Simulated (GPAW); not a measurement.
**pentane-1,5-diamine between two Au chains: converging a transmission**

How do the numerical settings move the conductance of pentane-1,5-diamine between two Au chains?

Program: GPAW 26.7.0. Level of theory: GPAW LCAO, PAW setups; Landauer transmission from Green's functions with principal layers (ASE), zero bias. Results are calculated unless marked as measured.

Report form: the programs' logs are mostly left out.

### 1. The starting structure

The cell holds 31 atoms: 10 Au, 2 N, 14 H and 5 C. Its edges and angles: a = 11.335 Å, b = 10.210 Å, c = 34.179 Å, α = 90.0°, β = 90.0°, γ = 90.0°. Regions: left lead, 5 atoms (5 Au); channel, 21 atoms (2 N, 14 H and 5 C); right lead, 5 atoms (5 Au). Vacuum lies along a and b. The structure is stacked along c, and the current runs across the ab planes.

### 2. The reference run

All settings start at ordinary values; they are then varied in turn, with meshes following the cell where its length changes.

Contents of run.py:

```python
import json
import numpy as np
from ase import Atoms
from ase.transport.calculators import TransportCalculator
from gpaw import GPAW, FermiDirac
from gpaw.lcao.tools import get_lcao_hamiltonian
from scipy.linalg import eigh

# The junction with lead layers at both ends, along the third cell vector
device = Atoms(
    ['Au', 'Au', 'Au', 'Au', 'Au', 'N', 'H', 'H', 'H', 'H', 'C', 'H', 'C', 'H', 'H', 'C', 'H', 'H', 'C', 'H', 'H', 'C', 'H', 'N', 'H', 'H', 'Au', 'Au', 'Au', 'Au', 'Au'],
    positions=[
        [5.66759, 5.10502, 1.30000],
        [5.66759, 5.10502, 3.90000],
        [5.66759, 5.10502, 6.50000],
        [5.66759, 5.10502, 9.10000],
        [5.66759, 5.10502, 11.70000],
        [5.33162, 4.76443, 13.65223],
        [4.97594, 3.80901, 13.65527],
        [4.52816, 5.36072, 13.84861],
        [7.18058, 4.27312, 14.49011],
        [6.68720, 5.95368, 14.70625],
        [6.32440, 4.92015, 14.70947],
        [5.36646, 3.53632, 16.06707],
        [5.73311, 4.57053, 16.07481],
        [4.87126, 5.21702, 16.28304],
        [7.63477, 4.08811, 16.98047],
        [6.77244, 4.73401, 17.18602],
        [7.13798, 5.76809, 17.19739],
        [5.81983, 3.34828, 18.54028],
        [6.18449, 4.38322, 18.55454],
        [5.31923, 5.02738, 18.75628],
        [8.08519, 3.90171, 19.47642],
        [7.22313, 4.55173, 19.66223],
        [7.58362, 5.58567, 19.68636],
        [6.63887, 4.22215, 20.95653],
        [6.33257, 3.25000, 20.95862],
        [7.35374, 4.29717, 21.67922],
        [5.66759, 5.10502, 22.47878],
        [5.66759, 5.10502, 25.07878],
        [5.66759, 5.10502, 27.67878],
        [5.66759, 5.10502, 30.27878],
        [5.66759, 5.10502, 32.87878]],
    cell=[[11.33519, 0.0, 0.0], [0.0, 10.21003, 0.0], [0.0, 0.0, 34.17878]],
    pbc=True)

# One principal layer of the lead: the first 3 atoms of the device
lead = Atoms(
    ['Au', 'Au', 'Au'],
    positions=[
        [5.66759, 5.10502, 1.30000],
        [5.66759, 5.10502, 3.90000],
        [5.66759, 5.10502, 6.50000]],
    cell=[[11.33519, 0.0, 0.0], [0.0, 10.21003, 0.0], [0.0, 0.0, 7.8]],
    pbc=True)

settings = dict(mode='lcao', basis='szp(dzp)', xc='PBE', h=0.18,
                occupations=FermiDirac(0.1), maxiter=250,
                mixer=dict(beta=0.1, nmaxold=8, weight=100.0),
                convergence=dict(density=0.0001))
energies = np.arange(-3, 3 + 1e-9, 0.075)
eta = 0.0001
n1, n2 = 1, 1
# k and -k transmit alike, so half of the mesh across the current serves
mesh = [(i, j) for i in range(n1) for j in range(n2) if (i, j) <= (-i % n1, -j % n2)]
weights = np.array([1 if (i, j) == (-i % n1, -j % n2) else 2 for i, j in mesh]) / (n1 * n2)

# [... helper functions left out ...]
fermi_lead = ground_state(lead, (1, 1, 15), 'lead.txt')
fermi_device = ground_state(device, (1, 1, 3), 'device.txt')
# [... loop over the mesh left out, but for ...]
        # Shift the lead onto the potential of the device's first layer
        shift = ((H[:, 0, 0] - H0[:, 0, 0]) / S0[0, 0]).real.mean()
# [...]
kT = 8.617333e-5 * 300
bias = [0.1, 0.2, 0.5, 1.0, 1.5, 2.0]
# [... integrals and printing left out ...]
```

Launch:

```sh
$ OMP_NUM_THREADS=1 OPENBLAS_NUM_THREADS=2 python run.py
```

The job ended after 71 s (2 threads of Arm Neoverse V2, shared host; peak memory 1.9 GiB).

Numbers from this step:

```
conductance                                    : 5.37e-4 G₀
largest coupling past the next principal layer : 2.47e-7 eV
largest misfit of the first principal layer    : 0.08697 eV
shift that aligns the lead                     : -0.03841 eV
basis functions of the junction                : 209
basis functions of a principal layer           : 27
transmission at the Fermi level (one spin)     : 5.30e-4
```

One spin. The transmission, zone mean by energy, zero at the Fermi level:

```csv
energy (eV),"transmission, zone mean"
-3.00,0.00217
-2.77,0.0127
-2.70,0.0149
-2.55,0.0101
-2.40,8.8e-4
-2.17,0.00398
-2.10,0.00428
-1.95,3.8e-4
-1.73,3.9e-4
-1.57,4.3e-4
-1.35,4.7e-4
-1.12,4.2e-4
-0.90,4.5e-4
-0.75,6.1e-4
-0.53,4.1e-4
-0.30,4.8e-4
-0.07,6.1e-4
0.00,5.3e-4
0.07,4.9e-4
0.30,4.2e-4
0.53,3.9e-4
0.75,3.8e-4
0.90,3.8e-4
1.12,3.9e-4
1.35,4.2e-4
1.57,4.6e-4
1.73,5.0e-4
1.95,5.9e-4
2.17,7.2e-4
2.40,9.2e-4
2.55,0.00111
2.77,0.00153
3.00,0.00225
```

Not self-consistent under bias; the bias window is split evenly. Table of current through one cell, from the zero-bias transmission by bias:

| bias (V) | current through one cell, from the zero-bias transmission (nA) |
| --- | --- |
| 0.100 | 4.16 |
| 0.200 | 8.32 |
| 0.500 | 19.9 |
| 1.000 | 36.8 |
| 1.500 | 52.8 |
| 2.000 | 69.4 |

Couplings past the next layer reach 2.5e-7 eV, small enough to drop; the matrix elements of the cell's first layer differ from the bulk lead's by up to 0.087 eV. That layer keeps its own values in the calculation, and only beyond it is the lead taken as perfect. The Fermi levels of lead and junction count from different zeros of potential, one for each periodic cell; with both set to zero, the small remaining shift is what aligns them. Without spin-orbit coupling, which is large for these atoms, channel counts and T are those of the scalar-relativistic bands. By hand: G = 5.37e-4 × 77.48 μS = 0.0416 μS, a resistance of 24053 kΩ; at 0.1 V a linear junction would pass 0.00416 μA, and the integral over the bias window gives 0.00416 μA.

### 3. Broadening: eta = 1e-06

The broadening keeps the Green's functions finite; too large a value absorbs electrons where channels are open and leaks them where none are.

run.py, as its differences from that of step 2:

```diff
@@ -61,3 +61,3 @@
 energies = np.arange(-3, 3 + 1e-9, 0.075)
-eta = 0.0001
+eta = 1e-06
 n1, n2 = 1, 1
```

It took 70 s on 2 threads; peak memory 1.9 GiB.

One spin. Transmission, zone mean against energy, zero at the Fermi level:

energy (eV), transmission, zone mean and a bar:
```
    -3.00     0.0022 ####
    -2.85     0.0017 ###
    -2.70     0.0150 ##############################
    -2.55     0.0101 ####################
    -2.33     0.0034 ######
    -2.17     0.0040 ########
    -2.10     0.0043 ########
    -2.02     0.0019 ###
    -1.88     0.0003 
    -1.73     0.0004 
    -1.57     0.0004 
    -1.35     0.0005 
    -1.20     0.0004 
    -1.05     0.0004 
    -0.90     0.0005 
    -0.75     0.0006 #
    -0.60     0.0004 
    -0.38     0.0005 
    -0.23     0.0005 
    -0.07     0.0006 #
     0.00     0.0005 
     0.07     0.0005 
     0.23     0.0004 
     0.38     0.0004 
     0.60     0.0004 
     0.75     0.0004 
     0.90     0.0004 
     1.05     0.0004 
     1.20     0.0004 
     1.35     0.0004 
     1.57     0.0005 
     1.73     0.0005 
     1.88     0.0006 #
     2.02     0.0006 #
     2.17     0.0007 #
     2.33     0.0008 #
     2.55     0.0011 ##
     2.70     0.0014 ##
     2.85     0.0017 ###
     3.00     0.0023 ####
```

Not self-consistent under bias; the bias window is split evenly. Current through one cell, from the zero-bias transmission against bias:

```csv
bias (V),"current through one cell, from the zero-bias transmission (nA)"
0.100,4.17
0.200,8.32
0.500,19.9
1.000,36.9
1.500,52.9
2.000,69.6
```

The conductance equals that of the base run to 0.2 %.

### 4. Varying the broadening: eta = 0.001

run.py, as its differences from that of step 3:

```diff
@@ -61,3 +61,3 @@
 energies = np.arange(-3, 3 + 1e-9, 0.075)
-eta = 1e-06
+eta = 0.001
 n1, n2 = 1, 1
```

The job ended after 69 s (2 threads; peak memory 1.9 GiB).

Numbers from this step:

- conductance: 5.31e-4 G₀
- transmission at the Fermi level (one spin): 5.25e-4

One spin. Table of transmission, zone mean by energy, zero at the Fermi level:

energy (eV), transmission, zone mean and a bar:
```
  -3.0000     0.0021 ####
  -2.7750     0.0122 #########################
  -2.7000     0.0145 ##############################
  -2.4750     0.0066 #############
  -2.2500     0.0036 #######
  -2.1000     0.0042 ########
  -2.0250     0.0018 ###
  -1.7250     0.0004 
  -1.5000     0.0004 
  -1.2750     0.0005 
  -0.9750     0.0005 
  -0.7500     0.0005 
  -0.5250     0.0004 
  -0.2250     0.0005 
   0.0000     0.0005 
   0.2250     0.0004 
   0.5250     0.0004 
   0.7500     0.0004 
   0.9750     0.0004 
   1.2750     0.0004 
   1.5000     0.0004 
   1.7250     0.0005 
   2.0250     0.0006 #
   2.2500     0.0008 #
   2.4750     0.0010 #
   2.7750     0.0015 ##
   3.0000     0.0022 ####
```

Not self-consistent under bias; the bias window is split evenly. Current through one cell, from the zero-bias transmission against bias:

| bias (V) | current through one cell, from the zero-bias transmission (nA) |
| --- | --- |
| 0.100 | 4.12 |
| 0.200 | 8.23 |
| 0.500 | 19.7 |
| 1.000 | 36.4 |
| 1.500 | 51.9 |
| 2.000 | 68.0 |

The conductance, 5.3e-4 G₀, lies 1.0 % below that of the base run.

### 5. Varying the broadening: eta = 0.01

run.py, as its differences from that of step 4:

```diff
@@ -61,3 +61,3 @@
 energies = np.arange(-3, 3 + 1e-9, 0.075)
-eta = 0.001
+eta = 0.01
 n1, n2 = 1, 1
```

The job ended after 69 s (2 threads; peak memory 1.9 GiB).

One spin. Transmission, zone mean against energy, zero at the Fermi level:

energy (eV), transmission, zone mean and a bar:
```
  -3.0000     0.0012 ###
  -2.7750     0.0083 #######################
  -2.7000     0.0110 ##############################
  -2.4750     0.0050 #############
  -2.2500     0.0031 ########
  -2.1000     0.0032 ########
  -2.0250     0.0014 ###
  -1.7250     0.0004 
  -1.5000     0.0004 
  -1.2750     0.0004 
  -0.9750     0.0004 
  -0.7500     0.0004 
  -0.5250     0.0003 
  -0.2250     0.0004 
   0.0000     0.0005 
   0.2250     0.0004 
   0.5250     0.0004 
   0.7500     0.0004 
   0.9750     0.0004 
   1.2750     0.0004 
   1.5000     0.0004 
   1.7250     0.0005 
   2.0250     0.0006 #
   2.2500     0.0007 #
   2.4750     0.0010 ##
   2.7750     0.0015 ###
   3.0000     0.0022 #####
```

The conductance, 4.8e-4 G₀, lies 10 % below that of the base run.

### 6. Broadening: eta = 0.05

run.py, as its differences from that of step 5:

```diff
@@ -61,3 +61,3 @@
 energies = np.arange(-3, 3 + 1e-9, 0.075)
-eta = 0.01
+eta = 0.05
 n1, n2 = 1, 1
```

The job ended after 71 s (2 threads; peak memory 1.9 GiB).

The conductance, 3.1e-4 G₀, lies 42 % below that of the base run.

### 7. Convergence in the broadening

The runs and the base run on one axis.

This step: convergence of the conductance (GPAW 26.7.0).

Conductance against log10 of the broadening in eV:

```
log10 of the broadening in eV  conductance (G₀)
                        -6.00            5.4e-4
                        -4.00            5.4e-4
                        -3.00            5.3e-4
                        -2.00            4.8e-4
                        -1.30            3.1e-4
```

### 8. Density threshold: conv = 0.1

The Hamiltonian is taken from the last density. The density threshold is one of the tests that end the cycle; the energy must settle too, so a loose value may not be the test that decides.

This step: GPAW LCAO, PAW setups; Landauer transmission from Green's functions with principal layers (ASE), zero bias (GPAW 26.7.0).

run.py, as its differences from that of step 6:

```diff
@@ -59,5 +59,5 @@
                 mixer=dict(beta=0.1, nmaxold=8, weight=100.0),
-                convergence=dict(density=0.0001))
+                convergence=dict(density=0.1))
 energies = np.arange(-3, 3 + 1e-9, 0.075)
-eta = 0.05
+eta = 0.0001
 n1, n2 = 1, 1
```

It took 48 s on 2 threads; peak memory 1.9 GiB.

Numbers from this step:

```
conductance                                             : 5.48e-4 G₀
largest misfit of the first principal layer             : 0.1040 eV
shift that aligns the lead                              : -0.005123 eV
transmission at the Fermi level (one spin)              : 5.39e-4
open channels of the lead at the Fermi level (one spin) : 1
```

One spin. The transmission, zone mean by energy, zero at the Fermi level:

```csv
energy (eV),"transmission, zone mean"
-3.00,7.3e-4
-2.85,4.8e-6
-2.70,0.00910
-2.62,0.0144
-2.55,0.0137
-2.33,0.00229
-2.17,0.00367
-2.10,0.00447
-2.02,0.00335
-1.88,3.4e-4
-1.73,4.1e-4
-1.57,4.5e-4
-1.35,4.7e-4
-1.20,4.8e-4
-1.05,4.7e-4
-0.90,4.9e-4
-0.75,4.5e-4
-0.60,4.3e-4
-0.38,4.0e-4
-0.23,5.3e-4
-0.07,6.3e-4
0.00,5.4e-4
0.07,5.0e-4
0.23,4.5e-4
0.38,4.2e-4
0.60,3.9e-4
0.75,3.9e-4
0.90,3.9e-4
1.05,3.9e-4
1.20,4.0e-4
1.35,4.2e-4
1.57,4.6e-4
1.73,5.0e-4
1.88,5.5e-4
2.02,6.2e-4
2.17,7.1e-4
2.33,8.3e-4
2.55,0.00108
2.70,0.00133
2.85,0.00168
3.00,0.00218
```

Crossings of the lead's bands, unfolded to its shortest repeat. Open channels, zone mean against energy, zero at the Fermi level:

energy (eV), open channels, zone mean and a bar from the least value:
```
    -3.00       1.00 
    -2.77       3.00 ############
    -2.55       3.00 ############
    -2.40       3.00 ############
    -2.17       3.00 ############
    -1.95       3.00 ############
    -1.73       3.00 ############
    -1.57       3.00 ############
    -1.35       3.00 ############
    -1.12       6.00 ##############################
    -0.90       6.00 ##############################
    -0.75       4.00 ##################
    -0.53       4.00 ##################
    -0.30       4.00 ##################
    -0.07       1.00 
     0.00       1.00 
     0.07       1.00 
     0.30       1.00 
     0.53       1.00 
     0.75       1.00 
     0.90       1.00 
     1.12       1.00 
     1.35       1.00 
     1.57       1.00 
     1.73       1.00 
     1.95       1.00 
     2.17       1.00 
     2.40       1.00 
     2.55       1.00 
     2.77       1.00 
     3.00       1.00
```

Not self-consistent under bias; the bias window is split evenly. The current through one cell, from the zero-bias transmission by bias:

| bias (V) | current through one cell, from the zero-bias transmission (nA) |
| --- | --- |
| 0.100 | 4.26 |
| 0.200 | 8.53 |
| 0.500 | 20.5 |
| 1.000 | 36.9 |
| 1.500 | 53.0 |
| 2.000 | 69.8 |

The conductance, 5.5e-4 G₀, lies 2.2 % above that of the base run.

### 9. Varying the density threshold: conv = 0.01

run.py, as its differences from that of step 8:

```diff
@@ -59,3 +59,3 @@
                 mixer=dict(beta=0.1, nmaxold=8, weight=100.0),
-                convergence=dict(density=0.1))
+                convergence=dict(density=0.01))
 energies = np.arange(-3, 3 + 1e-9, 0.075)
```

Wall time 48 s (2 threads); peak memory 1.9 GiB.

One spin. The transmission, zone mean by energy, zero at the Fermi level:

| energy (eV) | transmission, zone mean |
| --- | --- |
| -3.0000 | 7.3e-4 |
| -2.7750 | 0.00497 |
| -2.6250 | 0.0144 |
| -2.4750 | 0.00931 |
| -2.2500 | 0.00350 |
| -2.1000 | 0.00447 |
| -2.0250 | 0.00335 |
| -1.7250 | 4.1e-4 |
| -1.5000 | 4.6e-4 |
| -1.2750 | 4.5e-4 |
| -0.9750 | 4.9e-4 |
| -0.7500 | 4.5e-4 |
| -0.5250 | 4.3e-4 |
| -0.2250 | 5.3e-4 |
| 0.0000 | 5.4e-4 |
| 0.2250 | 4.5e-4 |
| 0.5250 | 4.0e-4 |
| 0.7500 | 3.9e-4 |
| 0.9750 | 3.9e-4 |
| 1.2750 | 4.1e-4 |
| 1.5000 | 4.4e-4 |
| 1.7250 | 5.0e-4 |
| 2.0250 | 6.2e-4 |
| 2.2500 | 7.6e-4 |
| 2.4750 | 9.8e-4 |
| 2.7750 | 0.00149 |
| 3.0000 | 0.00218 |

Crossings of the lead's bands, unfolded to its shortest repeat. The open channels, zone mean by energy, zero at the Fermi level:

| energy (eV) | open channels, zone mean |
| --- | --- |
| -3.00 | 1 |
| -2.85 | 1 |
| -2.70 | 3 |
| -2.55 | 3 |
| -2.33 | 3 |
| -2.17 | 3 |
| -2.02 | 3 |
| -1.88 | 3 |
| -1.73 | 3 |
| -1.57 | 3 |
| -1.35 | 3 |
| -1.20 | 6 |
| -1.05 | 6 |
| -0.90 | 6 |
| -0.75 | 4 |
| -0.60 | 4 |
| -0.38 | 4 |
| -0.23 | 3 |
| -0.07 | 1 |
| 0.00 | 1 |
| 0.07 | 1 |
| 0.23 | 1 |
| 0.38 | 1 |
| 0.60 | 1 |
| 0.75 | 1 |
| 0.90 | 1 |
| 1.05 | 1 |
| 1.20 | 1 |
| 1.35 | 1 |
| 1.57 | 1 |
| 1.73 | 1 |
| 1.88 | 1 |
| 2.02 | 1 |
| 2.17 | 1 |
| 2.33 | 1 |
| 2.55 | 1 |
| 2.70 | 1 |
| 2.85 | 1 |
| 3.00 | 1 |

Not self-consistent under bias; the bias window is split evenly. Current through one cell, from the zero-bias transmission against bias:

| bias (V) | current through one cell, from the zero-bias transmission (nA) |
| --- | --- |
| 0.100 | 4.26 |
| 0.200 | 8.53 |
| 0.500 | 20.5 |
| 1.000 | 36.9 |
| 1.500 | 53.0 |
| 2.000 | 69.8 |

The conductance, 5.5e-4 G₀, lies 2.2 % above that of the base run.

### 10. Density threshold: conv = 0.001

run.py, as its differences from that of step 9:

```diff
@@ -59,3 +59,3 @@
                 mixer=dict(beta=0.1, nmaxold=8, weight=100.0),
-                convergence=dict(density=0.01))
+                convergence=dict(density=0.001))
 energies = np.arange(-3, 3 + 1e-9, 0.075)
```

Run time: 59 s. Hardware: 2 threads; peak memory 1.9 GiB.

One spin. Table of transmission, zone mean by energy, zero at the Fermi level:

energy (eV), transmission, zone mean and a bar:
```
    -3.00     0.0022 ####
    -2.85     0.0017 ###
    -2.70     0.0151 ##############################
    -2.55     0.0100 ####################
    -2.33     0.0034 ######
    -2.17     0.0040 #######
    -2.10     0.0043 ########
    -2.02     0.0019 ###
    -1.88     0.0003 
    -1.73     0.0004 
    -1.57     0.0004 
    -1.35     0.0005 
    -1.20     0.0004 
    -1.05     0.0004 
    -0.90     0.0004 
    -0.75     0.0008 #
    -0.60     0.0004 
    -0.38     0.0005 
    -0.23     0.0005 
    -0.07     0.0006 #
     0.00     0.0005 
     0.07     0.0005 
     0.23     0.0004 
     0.38     0.0004 
     0.60     0.0004 
     0.75     0.0004 
     0.90     0.0004 
     1.05     0.0004 
     1.20     0.0004 
     1.35     0.0004 
     1.57     0.0005 
     1.73     0.0005 
     1.88     0.0006 #
     2.02     0.0006 #
     2.17     0.0007 #
     2.33     0.0008 #
     2.55     0.0011 ##
     2.70     0.0014 ##
     2.85     0.0017 ###
     3.00     0.0023 ####
```

The conductance equals that of the base run to 0.2 %.

### 11. Varying the density threshold: conv = 1e-06

run.py, as its differences from that of step 10:

```diff
@@ -59,3 +59,3 @@
                 mixer=dict(beta=0.1, nmaxold=8, weight=100.0),
-                convergence=dict(density=0.001))
+                convergence=dict(density=1e-06))
 energies = np.arange(-3, 3 + 1e-9, 0.075)
```

The job ended after 86 s (2 threads; peak memory 1.9 GiB).

One spin. The transmission, zone mean by energy, zero at the Fermi level:

```csv
energy (eV),"transmission, zone mean"
-3.0000,0.00217
-2.7750,0.0126
-2.7000,0.0149
-2.4750,0.00679
-2.2500,0.00361
-2.1000,0.00429
-2.0250,0.00185
-1.7250,3.9e-4
-1.5000,4.4e-4
-1.2750,4.7e-4
-0.9750,4.6e-4
-0.7500,6.4e-4
-0.5250,4.1e-4
-0.2250,4.9e-4
0.0000,5.3e-4
0.2250,4.4e-4
0.5250,3.9e-4
0.7500,3.8e-4
0.9750,3.8e-4
1.2750,4.1e-4
1.5000,4.5e-4
1.7250,5.0e-4
2.0250,6.3e-4
2.2500,7.8e-4
2.4750,0.00101
2.7750,0.00153
3.0000,0.00225
```

The conductance equals that of the base run to 0.2 %.

### 12. Convergence in the density threshold

This step: convergence of the conductance (GPAW 26.7.0).

The conductance by log10 of the density threshold:

```csv
log10 of the density threshold,conductance (G₀)
-6.00,5.4e-4
-4.00,5.4e-4
-3.00,5.4e-4
-2.00,5.5e-4
-1.00,5.5e-4
```

(Continued in part 2 of 3.)

[Logs are printed without paths, hosts, clocks, repeated set-up lines and the standing remarks that a program may print on its own settings, such as how far it seeks lower states.]

[Hosts, paths, dates, database ids (printed as entryN), source tags and the programs' standing remarks are cut or masked in the printed files.]
